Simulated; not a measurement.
# What other settings do to the phonons of (CdS)2(CdSe)2 [001] superlattice, started as zinc blende, part 2 of 2

Aim: a phonon run on (CdS)2(CdSe)2 [001] superlattice, started as zinc blende at the usual settings, then tests of other inputs against it.

DFT LDA, scalar-relativistic, plane waves, PAW.

So far: The starting structure; Linear response at the zone centre.

The structure was built from a prototype and need not be the compound's stable phase.

### 2. Linear response at the zone centre (continued)

Without the LO-TO term. Patterns of degenerate modes are one choice out of their space. Modes at Γ, with each element's share of the kinetic energy:

| mode | frequency (cm⁻¹) | symmetry | Cd % | S % | Se % |
| --- | --- | --- | --- | --- | --- |
| 1 | 0.0 | acoustic | 67 | 10 | 24 |
| 2 | 0.0 | acoustic | 67 | 10 | 24 |
| 3 | 0.0 | acoustic | 67 | 10 | 24 |
| 4 | 38.1 | E | 70 | 1 | 29 |
| 5 | 38.1 | E | 70 | 1 | 29 |
| 6 | 43.2 | E | 77 | 9 | 15 |
| 7 | 43.2 | E | 77 | 9 | 15 |
| 8 | 52.4 | E | 85 | 13 | 2 |
| 9 | 52.4 | E | 85 | 13 | 2 |
| 10 | 97.2 | A1 | 74 | 6 | 20 |
| 11 | 98.0 | B2 | 78 | 7 | 15 |
| 12 | 147.0 | B2 | 100 | 0 | 0 |
| 13 | 180.3 | E | 38 | 0 | 62 |
| 14 | 180.3 | E | 38 | 0 | 62 |
| 15 | 188.0 | E | 31 | 0 | 68 |
| 16 | 188.0 | E | 31 | 0 | 68 |
| 17 | 190.8 | B2 | 39 | 5 | 56 |
| 18 | 196.6 | A1 | 19 | 2 | 80 |
| 19 | 253.4 | E | 18 | 81 | 1 |
| 20 | 253.4 | E | 18 | 81 | 1 |
| 21 | 262.4 | B2 | 16 | 78 | 5 |
| 22 | 275.6 | E | 14 | 86 | 0 |
| 23 | 275.6 | E | 14 | 86 | 0 |
| 24 | 284.6 | A1 | 7 | 93 | 0 |

Displacements in mode 4 (38.1 cm⁻¹), the largest set to 1:
```
Cd1 -0.16 -0.21  0.00
Cd2 -0.31 -0.34  0.00
Cd3 -0.56 -0.57  0.00
Cd4  0.91  1.00  0.00
S5  -0.11 -0.14  0.00
S6  -0.29 -0.30  0.00
Se7 -0.48 -0.41  0.00
Se8  0.80  0.76  0.00
```

Displacements in mode 7 (43.2 cm⁻¹), the largest set to 1:
```
Cd1  1.00  0.20  0.00
Cd2  0.04  0.38  0.00
Cd3 -0.98  0.00  0.00
Cd4 -0.03 -0.26  0.00
S5   0.34  0.63  0.00
S6  -0.22  0.57  0.00
Se7 -0.33 -0.50  0.00
Se8  0.23 -0.44  0.00
```

Before it was imposed, the acoustic sum rule was missed by 3.4e-5 eV/Å² and the charge sum rule by 0.047 e. The charge miss is large and points to the mesh or the basis. The lowest optical mode is real, 38.1 cm⁻¹.

The log warns of the k mesh: “the force constants stand on the 8×8×2 k-mesh, whose period is 7.82 times the interband length at k = (0.0000, 0.0000, 0.0000), direct gap 0.614 eV, under 14: take them and everything formed from them as unconverged”.

### 3. Test: a typed displacement of 0.002 Å

The change under test: a typed displacement of 0.002 Å. A short step drowns in force noise and a long one picks up anharmonic terms. Against the base run the input also has finite displacements, to which this key belongs, in place of linear response, in the unit cell, no field response and no Raman tensors.

File input.yaml:

```yaml
crystal:
  lattice:
    - [2.9420529536, 2.9420529536, 0.0]
    - [-2.9420529536, 2.9420529536, 0.0]
    - [0.0, 0.0, 11.748986164]
  atoms:
    - { symbol: Cd, position: [0.0, 0.0, 0.0128495767] }
    - { symbol: Cd, position: [0.5, 0.5, 0.25] }
    - { symbol: Cd, position: [0.0, 0.0, 0.4871504233] }
    - { symbol: Cd, position: [0.5, 0.5, 0.75] }
    - { symbol: S, position: [0.5, 0.0, 0.1314939835] }
    - { symbol: S, position: [1.0, 0.5, 0.3685060165] }
    - { symbol: Se, position: [0.5, 0.0, 0.6185995244] }
    - { symbol: Se, position: [1.0, 0.5, 0.8814004756] }
kpoints:
  mp_grid: { grid: [8, 8, 2] }
hamiltonian:
  xc: lda
scf:
  occupations: { method: fixed }
output:
  eigenvalues: true
phonons:
  method: fd
  supercell: [1, 1, 1]
  amplitude: 0.002
```

Launch:

```console
dft run input.yaml --threads 4 --pin off --max-ram 14336MiB --backend cpu --events-out ev --progress --plain --runs-dir out
```

Numbers of over 12 decimals in the logs are rounded to 6 here.

Output:

```text
[...]
Crystal: 8 atoms, lattice volume = 203.391 Å³
Basis set: ecut = 420 eV, 3943 PW (Γ)
Bands: 75, of which v1, the nominal top of the filled ones, is band 62 counted from 1 (61 counted from 0)
Symmetry: 8 space group operations
k-points: 30 of 128
[...]
SCF iter   1: F=—  HF=-44981.762563 eV  |F-HF|=—  |Δ(HF+E_count)|=         —  Δρ=7.86e-3  dr2=1.12e-1  ethr=1.77e-3  ⟨swp⟩=5.0  Hψ=6753  notcnv=0  defer=316
[...]
SCF iter  11: F=-44981.727652 eV  HF=-44981.727652 eV  |F-HF|=0.00e0  |Δ(HF+E_count)|=  3.64e-11  Δρ=1.18e-7  dr2=2.22e-11  ethr=1.00e-12  ⟨swp⟩=10.9  Hψ=11147  notcnv=0
SCF 1 converged in 11 iterations: F = -44981.727652 eV  dr2 = 2.22e-11
[...]
Symmetry: 1 space group operations
k-points: 68 of 128 (time reversal used)
[...]
iter 1 solved again at ethr=4.30e-8 eV; its pass at ethr=3.10e-3 eV (dr2=5.34e-5 eV) is discarded
[...]
SCF iter   7: F=-44981.727640 eV  HF=-44981.727640 eV  |F-HF|=0.00e0  |Δ(HF+E_count)|=  7.28e-12  Δρ=3.59e-8  dr2=3.79e-12  ethr=1.00e-12  ⟨swp⟩=5.0  Hψ=20623  notcnv=0
SCF 2 converged in 7 iterations: F = -44981.727640 eV  dr2 = 3.79e-12
[...]
SCF iter   8: F=-44981.727639 eV  HF=-44981.727639 eV  |F-HF|=7.28e-12  |Δ(HF+E_count)|=    0.00e0  Δρ=2.16e-8  dr2=1.21e-12  ethr=1.00e-12  ⟨swp⟩=5.0  Hψ=18138  notcnv=0
SCF 3 converged in 8 iterations: F = -44981.727639 eV  dr2 = 1.21e-12
[...]
SCF iter   7: F=-44981.727640 eV  HF=-44981.727640 eV  |F-HF|=7.28e-12  |Δ(HF+E_count)|=    0.00e0  Δρ=3.45e-8  dr2=3.58e-12  ethr=1.00e-12  ⟨swp⟩=4.0  Hψ=21453  notcnv=0
SCF 4 converged in 7 iterations: F = -44981.727640 eV  dr2 = 3.58e-12
[...]
SCF iter   4: F=-44981.727639 eV  HF=-44981.727639 eV  |F-HF|=1.46e-11  |Δ(HF+E_count)|=  7.28e-12  Δρ=1.38e-8  dr2=7.00e-13  ethr=1.00e-12  ⟨swp⟩=4.6  Hψ=17623  notcnv=0
SCF 5 converged in 4 iterations: F = -44981.727639 eV  dr2 = 7.00e-13
[...]
SCF iter   7: F=-44981.727637 eV  HF=-44981.727637 eV  |F-HF|=1.46e-11  |Δ(HF+E_count)|=    0.00e0  Δρ=3.79e-8  dr2=3.09e-12  ethr=1.00e-12  ⟨swp⟩=4.0  Hψ=21500  notcnv=0
SCF 6 converged in 7 iterations: F = -44981.727637 eV  dr2 = 3.09e-12
[...]
SCF iter   4: F=-44981.727637 eV  HF=-44981.727637 eV  |F-HF|=0.00e0  |Δ(HF+E_count)|=    0.00e0  Δρ=9.60e-9  dr2=3.76e-13  ethr=1.00e-12  ⟨swp⟩=4.2  Hψ=16912  notcnv=0
SCF 7 converged in 4 iterations: F = -44981.727637 eV  dr2 = 3.76e-13
[...]
SCF iter   8: F=-44981.727636 eV  HF=-44981.727636 eV  |F-HF|=1.46e-11  |Δ(HF+E_count)|=    0.00e0  Δρ=1.79e-8  dr2=6.62e-13  ethr=1.00e-12  ⟨swp⟩=5.0  Hψ=20451  notcnv=0
SCF 8 converged in 8 iterations: F = -44981.727636 eV  dr2 = 6.62e-13
[...]
SCF iter   4: F=-44981.727638 eV  HF=-44981.727638 eV  |F-HF|=2.91e-11  |Δ(HF+E_count)|=    0.00e0  Δρ=1.79e-8  dr2=7.80e-13  ethr=1.00e-12  ⟨swp⟩=5.0  Hψ=19444  notcnv=0
SCF 9 converged in 4 iterations: F = -44981.727638 eV  dr2 = 7.80e-13
SCF converged after 11 iterations
Free energy (F): -44981.727652 eV
[...]
Internal energy: -44981.727652 eV  (E = F + TS)
E sigma→0 (E₀):  -44981.727652 eV
Fermi energy:    7.539897 eV
[...]
--- Forces (eV/Å), atoms counted from 1 ---
  atom   1  Cd    -0.00000000    -0.00000000     0.00052079
  atom   2  Cd    -0.00000000     0.00000000     0.00000000
  atom   3  Cd     0.00000000     0.00000000    -0.00052079
  atom   4  Cd    -0.00000000     0.00000000     0.00000000
  atom   5  S     -0.00000000    -0.00000000     0.00000845
  atom   6  S     -0.00000000    -0.00000000    -0.00000845
  atom   7  Se    -0.00000000    -0.00000000     0.00059462
  atom   8  Se    -0.00000000     0.00000000    -0.00059462
  max |Σ_I F_I| component: 6.83e-24 eV/Å
--- Band table (eV; the first three rows and the last of 30) ---
  k-point 0: bands = [... 58 lower, 6.4439, 7.4774, 7.5399, 7.5399, 8.1537, 10.5310, 10.8149, 10.8282, ... 9 higher]
  k-point 1: bands = [... 58 lower, 6.9785, 6.9785, 7.3163, 7.3163, 9.4544, 9.5332, 10.7054, 10.8447, ... 9 higher]
  k-point 2: bands = [... 58 lower, 6.4913, 6.6829, 7.2787, 7.4994, 8.9672, 10.7662, 10.8728, 10.9589, ... 9 higher]
  k-point 29: bands = [... 58 lower, 5.2917, 5.3401, 5.3775, 5.3775, 11.1790, 11.1790, 11.4531, 11.4531, ... 9 higher]
--- Phonons: 8 displaced members + reference (amplitude 0.002 Å, Σ member SCF iterations 49) ---
  symmetry images taken by strict's conditions (phonons.symmetry_images: auto; settled by no image being taken that strict refuses)
  ASR residual: 4.392e-4 → 0.000e0 eV/Å²; symmetrization residual: 4.050e-5 eV/Å²
  largest component of a force at the reference: 5.9e-4 eV/Å
[...]
density of states and harmonic sums: on the 15×15×6 q-mesh, interpolated from the force constants of a 1×1×1 supercell (no non-analytic term)
  largest difference from the sums on the solved wave vectors: F 3.50e-1 eV, S 6.08e-4 and C_V 2.58e-4 eV/K
  zero-point energy: 0.227957 eV/cell   skipped modes (ω ≤ 0): 3   left out of the sums: 9.26e-5 of the cell's modes: C_V's classical limit lies that fraction below 3 k_B per atom; for a crystal, a wire or a layer, F and S can be off by more, and a phonons.interpolated_qmesh denser along its periods is the remedy for the sampling
```

Elapsed: 2.3 min, on 4 threads of Arm Neoverse V2, shared host; peak memory 1.1 GiB; 9 min of CPU time.

Numbers from this step:

```yaml
sum_rule_residual_before_enforcement: 4.39e-4 eV/Å²
```

Without the LO-TO term. Patterns of degenerate modes are one choice out of their space. Modes at Γ, with each element's share of the kinetic energy:

(Unchanged from step 2.)

With finite displacements and a typed displacement of 0.002 Å in place of linear response, the modes at Γ move by less than 0.1 cm⁻¹.

### 4. Outcome

| Property | Result |
| --- | --- |
| highest optical mode at the zone centre (no LO-TO term), base | 285 cm⁻¹ |
| lowest optical zone-centre mode, base | 38.1 cm⁻¹ |
| highest optical mode at the zone centre (no LO-TO term), a typed displacement of 0.002 Å | 285 cm⁻¹ |
| lowest optical zone-centre mode, a typed displacement of 0.002 Å | 38.1 cm⁻¹ |

With finite displacements and a typed displacement of 0.002 Å in place of linear response, the modes at Γ move by less than 0.1 cm⁻¹. With the field response the log warns that the k mesh is coarse for the force constants too, so the frequencies may not be converged. In at least one run the field response is not settled by the k meshes in reach, so its dielectric tensor, Born charges and longitudinal modes are rough. The program warns that the Raman tensors are not converged in the k mesh, so the intensities are rough. The starting cell was built on a prototype and not taken from a measurement, so the phase need not exist. These are harmonic frequencies at zero temperature: anharmonic shifts, linewidths and thermal expansion are left out.

[Logs are printed without paths, hosts, clocks, repeated set-up lines and the standing remarks that a program may print on its own settings, such as how far it seeks lower states.]

[Hosts, paths, dates, database ids (printed as entryN), source tags and the programs' standing remarks are cut or masked in the printed files.]
